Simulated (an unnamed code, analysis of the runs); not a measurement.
# Scatterers in a linear In-C chain, part 3 of 5

Aim: how strongly do single defects scatter electrons in this chain?

unnamed code; DFT PBE, plane waves, PAW; relaxation of a chain's period (the session's first sound run).

So far, total moment (μB): step 2 (relaxation of atoms and period) 0.167; step 3 (channels of the lead, other starting moments, k-mesh 1×1×21) 0.115.

## 4. The open system, 16 atoms

This step: DFT PBE, plane waves, PAW; transmission of a junction in a chain (unnamed code).

System of this step: linear In-C chain, one atom moved sideways, not relaxed. The cell holds 16 atoms: 8 In and 8 C. Its edges and angles: a = 7.500 Å, b = 7.500 Å, c = 31.215 Å, α = 90.0°, β = 90.0°, γ = 90.0°. Regions: held atoms, 12 atoms (6 In and 6 C); free atoms, 4 atoms (2 In and 2 C). Vacuum lies along a and b. The structure's axis is c.

The cell is now read as a scatterer between two semi-infinite leads, named by two sites one period apart. The scattering states in its self-consistent potential are matched to the leads' states at each energy. One point across is taken, as for a wire in vacuum.

Contents of input.yaml:

```yaml
crystal:
  lattice:
    - [7.5, 0.0, 0.0]
    - [0.0, 7.5, 0.0]
    - [0.0, 0.0, 31.2151728182]
  atoms:
    - { symbol: In, position: [0.5, 0.5, 0.0] }
    - { symbol: C, position: [0.5, 0.5, 0.0625], spin: 0.09 }
    - { symbol: In, position: [0.5, 0.5, 0.125] }
    - { symbol: C, position: [0.5, 0.5, 0.1875], spin: 0.09 }
    - { symbol: In, position: [0.5, 0.5, 0.25] }
    - { symbol: C, position: [0.5, 0.5, 0.3125], spin: 0.09 }
    - { symbol: In, position: [0.5, 0.5, 0.375] }
    - { symbol: C, position: [0.5, 0.5, 0.4375], spin: 0.09 }
    - { symbol: In, position: [0.553333333, 0.5, 0.5] }
    - { symbol: C, position: [0.5, 0.5, 0.5625], spin: 0.09 }
    - { symbol: In, position: [0.5, 0.5, 0.625] }
    - { symbol: C, position: [0.5, 0.5, 0.6875], spin: 0.09 }
    - { symbol: In, position: [0.5, 0.5, 0.75] }
    - { symbol: C, position: [0.5, 0.5, 0.8125], spin: 0.09 }
    - { symbol: In, position: [0.5, 0.5, 0.875] }
    - { symbol: C, position: [0.5, 0.5, 0.9375], spin: 0.09 }
magnetization:
  spin_polarized: true
kpoints:
  mp_grid: { grid: [1, 1, 4] }
scf:
  occupations: { method: fermi_dirac, width: 0.05 }
hamiltonian:
  xc: pbe
output:
  transmission:
    e_range: [-2, 2]
    de: 0.035
    kmesh: [1, 1]
    reduced_basis: true
    leads: [[14, 0]]
  dos: { projected: true, e_range: [-4, 3] }
  write_potential: true
  write_density: true
  volumetric_format: npy
  elf: true
```

Started as:

```bash
> dft run input.yaml --threads 4 --pin off --max-ram 8192MiB --backend cpu --events-out ev --progress --plain --runs-dir out
```

Numbers of over 12 decimals in the logs are rounded to 6 here.

What it wrote:

```text
[...]
Crystal: 16 atoms, lattice volume = 1755.853 Å³
Basis set: ecut = 420 eV, 34361 PW (Γ)
Bands: 85, of which v1, the nominal top of the filled ones, is band 68 counted from 1 (67 counted from 0)
Symmetry: 4 space group operations
[...]
k-points: 3 of 4
[...]
Starting moments: Σ|m| = 0.72 μB on 8 of 16 sites
[...]
SCF iter   1: F=—  HF=-46768.122612 eV  |F-HF|=—  |Δ(HF+E_count)|=         —  Δρ=2.36e-2 (↑2.36e-2 ↓2.26e-2)  dr2=7.22e1  dr2_m=1.58e-2  M=1.050 μB ∫|m|=1.085 μB  β_m=1.00  ethr=3.10e-3  ⟨swp⟩=6.0  Hψ=2076  notcnv=0  defer=12
[...]
SCF iter  30: F=—  HF=-46749.793214 eV  |F-HF|=—  |Δ(HF+E_count)|=   2.81e-2  Δρ=9.37e-4 (↑8.41e-4 ↓9.37e-4)  dr2=6.19e-2  dr2_m=8.43e-3  M=0.006 μB ∫|m|=5.857 μB  β_m=0.30  ethr=1.29e-9  ⟨swp⟩=5.0  Hψ=1884  notcnv=0  defer=32
[...]
spin-set hold released at iteration 30 (site moments' squared step at or under half its running peak, from the soft ceiling on): the magnetisation degrees of freedom join the quasi-Newton model from the next iteration; the mixer history was flushed
SCF iter  31: F=—  HF=-46749.793326 eV  |F-HF|=—  |Δ(HF+E_count)|=   1.12e-4  Δρ=7.01e-4 (↑6.36e-4 ↓7.01e-4)  dr2=1.88e-2  dr2_m=5.66e-3  M=0.005 μB ∫|m|=5.917 μB  β_m=0.57  ethr=1.29e-9  ⟨swp⟩=5.0  Hψ=1627  notcnv=0  defer=32
[...]
SCF iter  39: F=-46749.807234 eV  HF=-46749.807234 eV  |F-HF|=8.47e-9  |Δ(HF+E_count)|=   3.51e-9  Δρ=3.55e-7 (↑3.55e-7 ↓1.95e-7)  dr2=1.13e-8  dr2_m=7.93e-10  M=0.002 μB ∫|m|=6.414 μB  ethr=6.03e-11  ⟨swp⟩=3.7  Hψ=1180  notcnv=0
SCF 1 converged in 39 iterations: F = -46749.807234 eV  dr2 = 1.13e-8
[...]
WARN: the starting moments were not kept: 4 of 8 ended reversed and 4 kept their direction, counting a site from 0.1 of the cell's largest site moment. The largest reversed, site 13 (counted from 0, in the order of the report's site_moments_mub), started with +0.09 μB and closes at -3.8e-1 μB in its sphere. The net magnetisation is 2.4e-3 μB in size, at most 0.1 of the 0.72 μB that the starting moments add up to as v [...]
transmission: 78 of 468 steps passed
transmission: 117 of 468 steps passed
[...]
transmission: 468 of 468 steps passed
WARN: The output density's exchange-correlation potential varies sharply where the density is thin. Do not read a vacuum level from v_tot or v_xc, or from such a field of the output density. On a cell that repeats whose density bears no net charge and no dipole along the vacuum's axis use v_es (v_loc + v_h of the components); under efield.dipole_correction with no amplitude use v_es + v_field, which holds any externa [...]
SCF converged after 39 iterations
Magnetization: 0.0025 μB (68.0012 up, 67.9988 down)
Absolute magnetization: 6.4854 μB (∫|ρ↑−ρ↓|, with the PAW one-centre terms)
[...]
Per-site moments (μB) at R_I (Å): [(0.013390, 0.804766), (0.375370, 0.804766), (-5.7593133663567196e-5, 0.804766), (-0.377552, 0.804766), (-0.013497, 0.804766), (-0.376230, 0.804766), (0.000197236, 0.804766), (0.390677, 0.804766), (0.00631593, 0.821507), (0.390677, 0.804766), (0.000197236, 0.804766), (-0.376230, 0.804766), (-0.013497, 0.804766), (-0.377552, 0.804766), (-5.75931336626872e-5, 0.804766), (0.375370, 0.804766)]
Free energy (F): -46749.807234 eV
[...]
Internal energy: -46749.799773 eV  (E = F + TS)
E sigma→0 (E₀):  -46749.803503 eV
Entropy (-TS):   -0.007461 eV (-0.466 meV/atom)
Fermi energy:    -2.323999 eV
[...]
--- Band table (eV; the first three rows and the last of 6) ---
  k-point 0 ↑: bands = [... 64 lower, -2.9256, -2.9131, -2.6081, -2.5819, -2.0701, -2.0507, -1.8452, -1.8292, ... 13 higher]
  k-point 1 ↑: bands = [... 64 lower, -2.8711, -2.8548, -2.6551, -2.6307, -2.0295, -2.0099, -1.8731, -1.8563, ... 13 higher]
  k-point 2 ↑: bands = [... 64 lower, -2.7707, -2.7510, -2.7475, -2.7322, -1.9510, -1.9403, -1.9283, -1.9257, ... 13 higher]
  k-point 2 ↓: bands = [... 64 lower, -2.7536, -2.7435, -2.7425, -2.6877, -1.9499, -1.9414, -1.9296, -1.9206, ... 13 higher]
--- Transmission ---
  basis      : 497 plane waves across, 39 finite elements along
  points     : 1, standing for a mesh of 1 x 1
[...]
crystal 0  : In1C1, at the sites [14, 0], period 3.9019 Å, over 9.75 Å; its Hamiltonian steps by up to 617.5 meV: too much for a lead, lay more layers or, if its atoms are ordered, name the step of that order
[...]
filled         : 115.1 meV over the level at which it is neutral
    channels       : 0.000000e0 up, 2.000000e0 down
[...]
slowest decay  : 0.0479 /Å at (0.0000, 0.0000)
  junction   : crystal 0 to crystal 0, 2.23 to 29.54 Å
    transmission   : 0.000000e0 up, 6.509334e-2 down
    error estimate : 2.472165e-11 up, 2.520515e-6 down from the reduction of the transverse basis, at the most 4.321845e-4 at -1.475000 eV
    conductance    : 4.9305e12 S/m² at 300 K (4.9388e12 on every other energy)
    error estimate : 0.2 % from the energy spacing and 0.0 % from band edges of the leads and from resonances (wavevectors taken as independent; lower de), 0.0 % from the reduction of the transverse basis, 508.6 % from the steps of its leads' Hamiltonians or their offsets (lay more layers), 162.6 % from the distance to neutral
    resistance     : 1.9631e-1 Ω µm² beyond half of each lead's own
```

The job ended after 2.7 min (4 threads of Arm Neoverse V2, shared host; peak memory 3 GiB; 9.5 min of CPU time).

This step gave:

```
energy at zero smearing                                         : -46749.8035 eV
total moment                                                    : 0 μB
absolute moment                                                 : 6.485 μB
transmission at the energy nearest the Fermi level, spin up     : 0
transmission at the energy nearest the Fermi level, spin down   : 0.06509
channels at the energy nearest the Fermi level, spin up         : 0
step of the lead's Hamiltonian                                  : 617.5 meV
slowest decay in the lead at the energy nearest the Fermi level : 0.0479 Å⁻¹
conductance of the junction                                     : 0.03579 G₀
```

Table of transmission by energy, zero at the Fermi level:

```
energy (eV)  spin up  spin down
     -2.000        0          0
     -1.790        0          0
     -1.615   8.9e-5          0
     -1.475    0.987          0
     -1.405   0.0309          0
     -1.195   0.0243          0
     -0.985    0.948       1.77
     -0.810    0.173      0.308
     -0.600    0.809      0.246
     -0.425     1.97       1.43
     -0.390     1.93       1.55
     -0.215    0.331      0.207
     -0.005        0     0.0651
      0.205        0     0.0931
      0.415        0       1.12
      0.590        0     0.0176
      0.800        0     3.2e-4
      1.010        0          0
      1.185        0          0
      1.360    0.909          0
      1.395    0.900          0
      1.605    0.777      0.960
      1.815    0.700      0.996
```

Open channels of the lead against energy, zero at the Fermi level:

```
energy (eV)  spin up  spin down
     -1.685        0          0
     -1.615        2          0
     -1.510        2          0
     -1.405        2          0
     -1.300        2          0
     -1.195        2          0
     -1.090        2          2
     -0.985        2          2
     -0.915        2          2
     -0.810        2          2
     -0.705        2          2
     -0.600        2          2
     -0.495        2          2
     -0.390        2          2
     -0.285        2          2
     -0.215        2          2
     -0.110        2          2
     -0.005        0          2
      0.100        0          2
      0.205        0          2
      0.310        0          2
      0.415        0          2
      0.485        0          2
      0.590        0          2
      0.695        0          2
      0.800        0          2
      0.905        0          0
      1.010        0          0
      1.115        0          0
      1.185        0          0
      1.290        0          0
      1.395        1          0
      1.500        1          0
      1.605        1          1
      1.710        1          1
      1.815        1          1
      1.885        1          1
```

Projected DOS an atom over height of the atomic layer and energy from the Fermi level. Layers: In C In C In C In C In C In C In C In C (hydrogen named only where alone); broadened by a Gaussian of 0.15 eV, since few k-points sample the long cell.

Ten even steps from '_' (0.00 states/eV) to '@' (1.84 states/eV), each cell a mean:
```
..__..__....::..--..::....__..__
________________________________
________________________________
__==__==__==__==__==__==__==__==
__@@::@@__@@::@@__@@::@@__@@::@@
__--..--__--..--__--..--__--..--
..--__::..--__--::--__--..::__--
==##__##==##__##==##__##==##__##
--++..**--++..++--++..++--**..++
..##==##..##==##..##==##..##==##
..##==**..##==##..##==##..**==##
--##--##--##--%%--%%--##--##--##
--##::##--**::++::++::**--##::##
________________________________
________________________________
______________..__..____________
__::__::__::__--..--__::__::__::
__::__::__::__::__::__::__::__::
__::__::__..__..__..__..__::__::
__..__..__..__..__..__..__..__..
__..__::__..__..__..__..__::__..
__..__..__..__..__..__..__..__..
```
Columns: height of the atomic layer (Å) from 0 to 29.3; rows upwards: energy from the Fermi level (eV) from -3.98 to 1.47.

Site moment by atom:

```
atom  site moment (μB)
 In1             0.013
  C2             0.375
 In3             0.000
  C4            -0.378
 In5            -0.013
  C6            -0.376
 In7             0.000
  C8             0.391
 In9             0.006
 C10             0.391
In11             0.000
 C12            -0.376
In13            -0.013
 C14            -0.378
In15             0.000
 C16             0.375
```

Spin density in the ca plane at fractional y = 0.500, with atoms of In and C within 0.2 Å of it.

Ten even steps from '0' (-0.34 e/Å³) to '9' (0.32 e/Å³), each cell a mean:
```
55555555555555555555555555555555555555555555
55555555555555555555555555555555555555555555
55555555555555555555555555555555555555555555
55555555555555555555555555555555555555555555
55555555555555555555555555555555555555555554
55555555555555555555555555555555555555555444
55555555555555444455555555444455555555555444
55555665555554433445555554434455555566655555
55556975555555420345544554213455555568855555
55555975555555530455444555304555555558855555
55556975555555420345444554203455555558965555
55556775555555432345555554323455555567765555
55555555555554444445555554444455555556655555
55555555555555444455555555444555555555555555
55555555555555555555555555555555555555555555
55555555555555555555555555555555555555555555
55555555555555555555555555555555555555555555
55555555555555555555555555555555555555555555
55555555555555555555555555555555555555555555
55555555555555555555555555555555555555555555
```
Columns run along c (16.0 Å, from fractional 0.00 to 0.51 of the cell), rows up along a (7.5 Å). Atoms in or near the plane, at fractional coordinates: In at (0.00, 0.50), C at (0.06, 0.50), In at (0.12, 0.50), C at (0.19, 0.50), In at (0.25, 0.50), C at (0.31, 0.50), In at (0.38, 0.50), C at (0.44, 0.50), In at (0.50, 0.55).

Electrostatic potential energy in the ca plane at fractional y = 0.500, with atoms of In and C within 0.2 Å of it. With pseudopotentials it is smooth inside the atoms' cores, unlike the true potential.

Values in eV, 11 rows by 16 columns, each cell a mean:
```
  2   2   2   2   2   2   2   2   2   2   2   2   2   2   2   2
  2   2   2   2   2   2   2   2   2   2   2   2   2   2   2   1
  1   2   2   1   1   2   2   1   1   2   2   1   1   2   2  -1
 -4   1   1  -4  -4   1   1  -4  -3   1   1  -5  -3   1  -1 -20
-31 -13 -16 -27 -29 -15 -14 -29 -26 -16 -13 -31 -24 -18 -15 -43
-41 -29 -33 -38 -39 -31 -30 -40 -37 -34 -28 -42 -34 -36 -24 -36
-22  -6  -7 -19 -20  -7  -7 -21 -18  -7  -6 -23 -16  -8  -3  -7
 -2   2   2  -1  -2   2   2  -1  -1   2   2  -2  -1   2   2   1
  1   2   2   1   1   2   2   1   2   2   2   1   1   2   2   2
  2   2   2   2   2   2   2   2   2   2   2   2   2   2   2   2
  2   2   2   2   2   2   2   2   2   2   2   2   2   2   2   2
```
Columns run along c (16.0 Å, from fractional 0.00 to 0.51 of the cell; values clipped at the 3rd and 97th percentile), rows up along a (7.5 Å). Atoms in or near the plane, at fractional coordinates: In at (0.00, 0.50), C at (0.06, 0.50), In at (0.12, 0.50), C at (0.19, 0.50), In at (0.25, 0.50), C at (0.31, 0.50), In at (0.38, 0.50), C at (0.44, 0.50), In at (0.50, 0.55).

ELF in the ca plane at fractional y = 0.500, with atoms of In and C within 0.2 Å of it. It is the smooth field of the valence electrons, not physical close to the nuclei.

Ten even steps from '0' (0.00) to '9' (0.82), each cell a mean:
```
00000000000000000000000000000000000000000000
00000000000000000000000000000000000000001122
00000000000000000000000000000000000000012333
11111111111111111111111111111111111111123444
22222222222222222222222222322222222222234444
33345554332233445543333344554433333444454333
33367776432234677764332346777532333566764333
33379998423334799973333248999633333588884210
01379789421123897983211249879731012597795200
00277159410003861683000149418720001593296200
01378479410013873883100149648720002595597322
22379998422223899983222248999732222599997322
32368887423324788874233347888632332578986322
33356665432234566654333345666532222456764321
33333333322223333333333333333332222233432111
22222211111111111222222222222111111111111000
11100000000000000001111110000000000000000000
00000000000000000000000000000000000000000000
00000000000000000000000000000000000000000000
00000000000000000000000000000000000000000000
```
Columns run along c (16.0 Å, from fractional 0.00 to 0.51 of the cell), rows up along a (7.5 Å). Atoms in or near the plane, at fractional coordinates: In at (0.00, 0.50), C at (0.06, 0.50), In at (0.12, 0.50), C at (0.19, 0.50), In at (0.25, 0.50), C at (0.31, 0.50), In at (0.38, 0.50), C at (0.44, 0.50), In at (0.50, 0.55).

By hand: the program gives 4.9305 × 10^12 S/m² over the cell's cross-section of 56.25 Å² = 5.625 × 10^-19 m², so one cell conducts 2.773 × 10^-6 S. Divided by G0 = 2e²/h = 7.748 × 10^-5 S this is 0.0358 G0, a resistance of 361 kΩ.

The conductance is 0.0358 G₀, with 0 spin-up and 2 spin-down channels open in the lead. The lead's Hamiltonian steps by 617.5 meV, which the program calls too much for a lead. The largest term of the program's error estimate is 509 %.

## 5. Landauer integrals

This step: Landauer integrals over the computed T(E), interpolated linearly between its energies (analysis of the runs above).

Conductance and thermopower are moments of T(E) over the thermal window; sliding the window along E stands for a gate that leaves T(E) rigid.

Numbers from this step:

```
conductance at 300 K, interpolated from T(E) : 0.03621 G₀
thermopower at 300 K                         : 34.05 μV/K
Lorenz number over L0                        : 1.363
spin polarisation of the transmission        : -100 %
```

T(E) held rigid; rough near sharp steps of T(E). Conductance at 300 K against shift of the leads' level:

shift of the leads' level (eV), log10 conductance at 300 K (G₀) and a bar from the least value:
```
    -1.60       -2.1 
    -1.45       -0.6 ####################
    -1.35       -1.5 ########
    -1.20       -1.4 #########
    -1.10       -0.2 #########################
    -0.95        0.0 ###########################
    -0.85       -0.5 ######################
    -0.70       -0.6 #####################
    -0.55       -0.1 ###########################
    -0.45        0.2 ##############################
    -0.30        0.0 ############################
    -0.20       -0.6 #####################
    -0.05       -1.3 ###########
     0.05       -1.5 ########
     0.20       -1.3 ###########
     0.35       -0.4 #######################
     0.45       -0.6 ####################
     0.60       -1.9 ##
     1.25       -1.9 ###
     1.40       -0.4 #######################
     1.50       -0.3 ########################
     1.65       -0.1 ###########################
```

T(E) held rigid; rough near sharp steps of T(E). Thermopower at 300 K against shift of the leads' level:

```
shift of the leads' level (eV)  thermopower at 300 K (μV/K)
                         -1.60                         -404
                         -1.55                         -247
                         -1.45                         20.3
                         -1.40                          141
                         -1.30                          117
                         -1.25                         -176
                         -1.15                         -227
                         -1.10                         -126
                         -1.00                         14.9
                         -0.95                         56.5
                         -0.85                         60.8
                         -0.80                         30.1
                         -0.70                        -36.4
                         -0.65                        -55.6
                         -0.60                        -59.3
                         -0.50                        -37.7
                         -0.45                        -20.9
                         -0.35                         33.5
                         -0.30                         65.6
                         -0.20                          102
                         -0.15                         99.8
                         -0.05                         66.9
                          0.00                         34.0
                          0.10                        -15.1
                          0.15                        -39.6
                          0.20                        -75.2
                          0.30                         -109
                          0.35                        -54.5
                          0.45                          107
                          0.50                          171
                          0.60                          170
                          0.65                          142
                          1.30                         -226
                          1.35                         -100
                          1.45                        -19.9
                          1.50                        -36.2
                          1.60                        -13.3
                          1.65                        -3.29
```

The two levels move by half the bias each and T(E) is held rigid. The current from the zero-bias T(E) by bias:

```
bias (V)  current from the zero-bias T(E) (μA)
   0.000                                     0
   0.100                                 0.293
   0.200                                 0.664
   0.300                                  1.23
   0.400                                  2.20
   0.500                                  4.01
   0.600                                  7.40
   0.700                                  13.1
   0.800                                  20.8
   0.900                                  28.2
   1.000                                  34.0
   1.100                                  38.1
   1.200                                  40.9
   1.300                                  42.8
   1.400                                  44.1
   1.500                                  45.1
   1.600                                  46.0
   1.700                                  47.2
   1.800                                  48.9
   1.900                                  51.8
   2.000                                  56.1
```

By hand, Mott's formula: S = −(π²k²T/3e) d ln T/dE, and π²k²T/3e = 7.33 μV/K × eV at 300 K. The computed T is 0.105 at -0.075 eV and 0.0618 at +0.065 eV (both spins added), so d ln T/dE ≈ -3.76 per eV and S ≈ 27.5 μV/K, against 34.0 from the integrals.

The thermopower is 34.0 μV/K. The Lorenz ratio is 1.36, where the Wiedemann-Franz law gives 1. Moving the level by up to 0.1 eV either way gives -15 to 88 μV/K.

(Part 3 of 5 ends here.)

[Logs are printed without paths, hosts, clocks, repeated set-up lines and the standing remarks that a program may print on its own settings, such as how far it seeks lower states.]

[Hosts, paths, dates, database ids (printed as entryN), source tags and the programs' standing remarks are cut or masked in the printed files.]
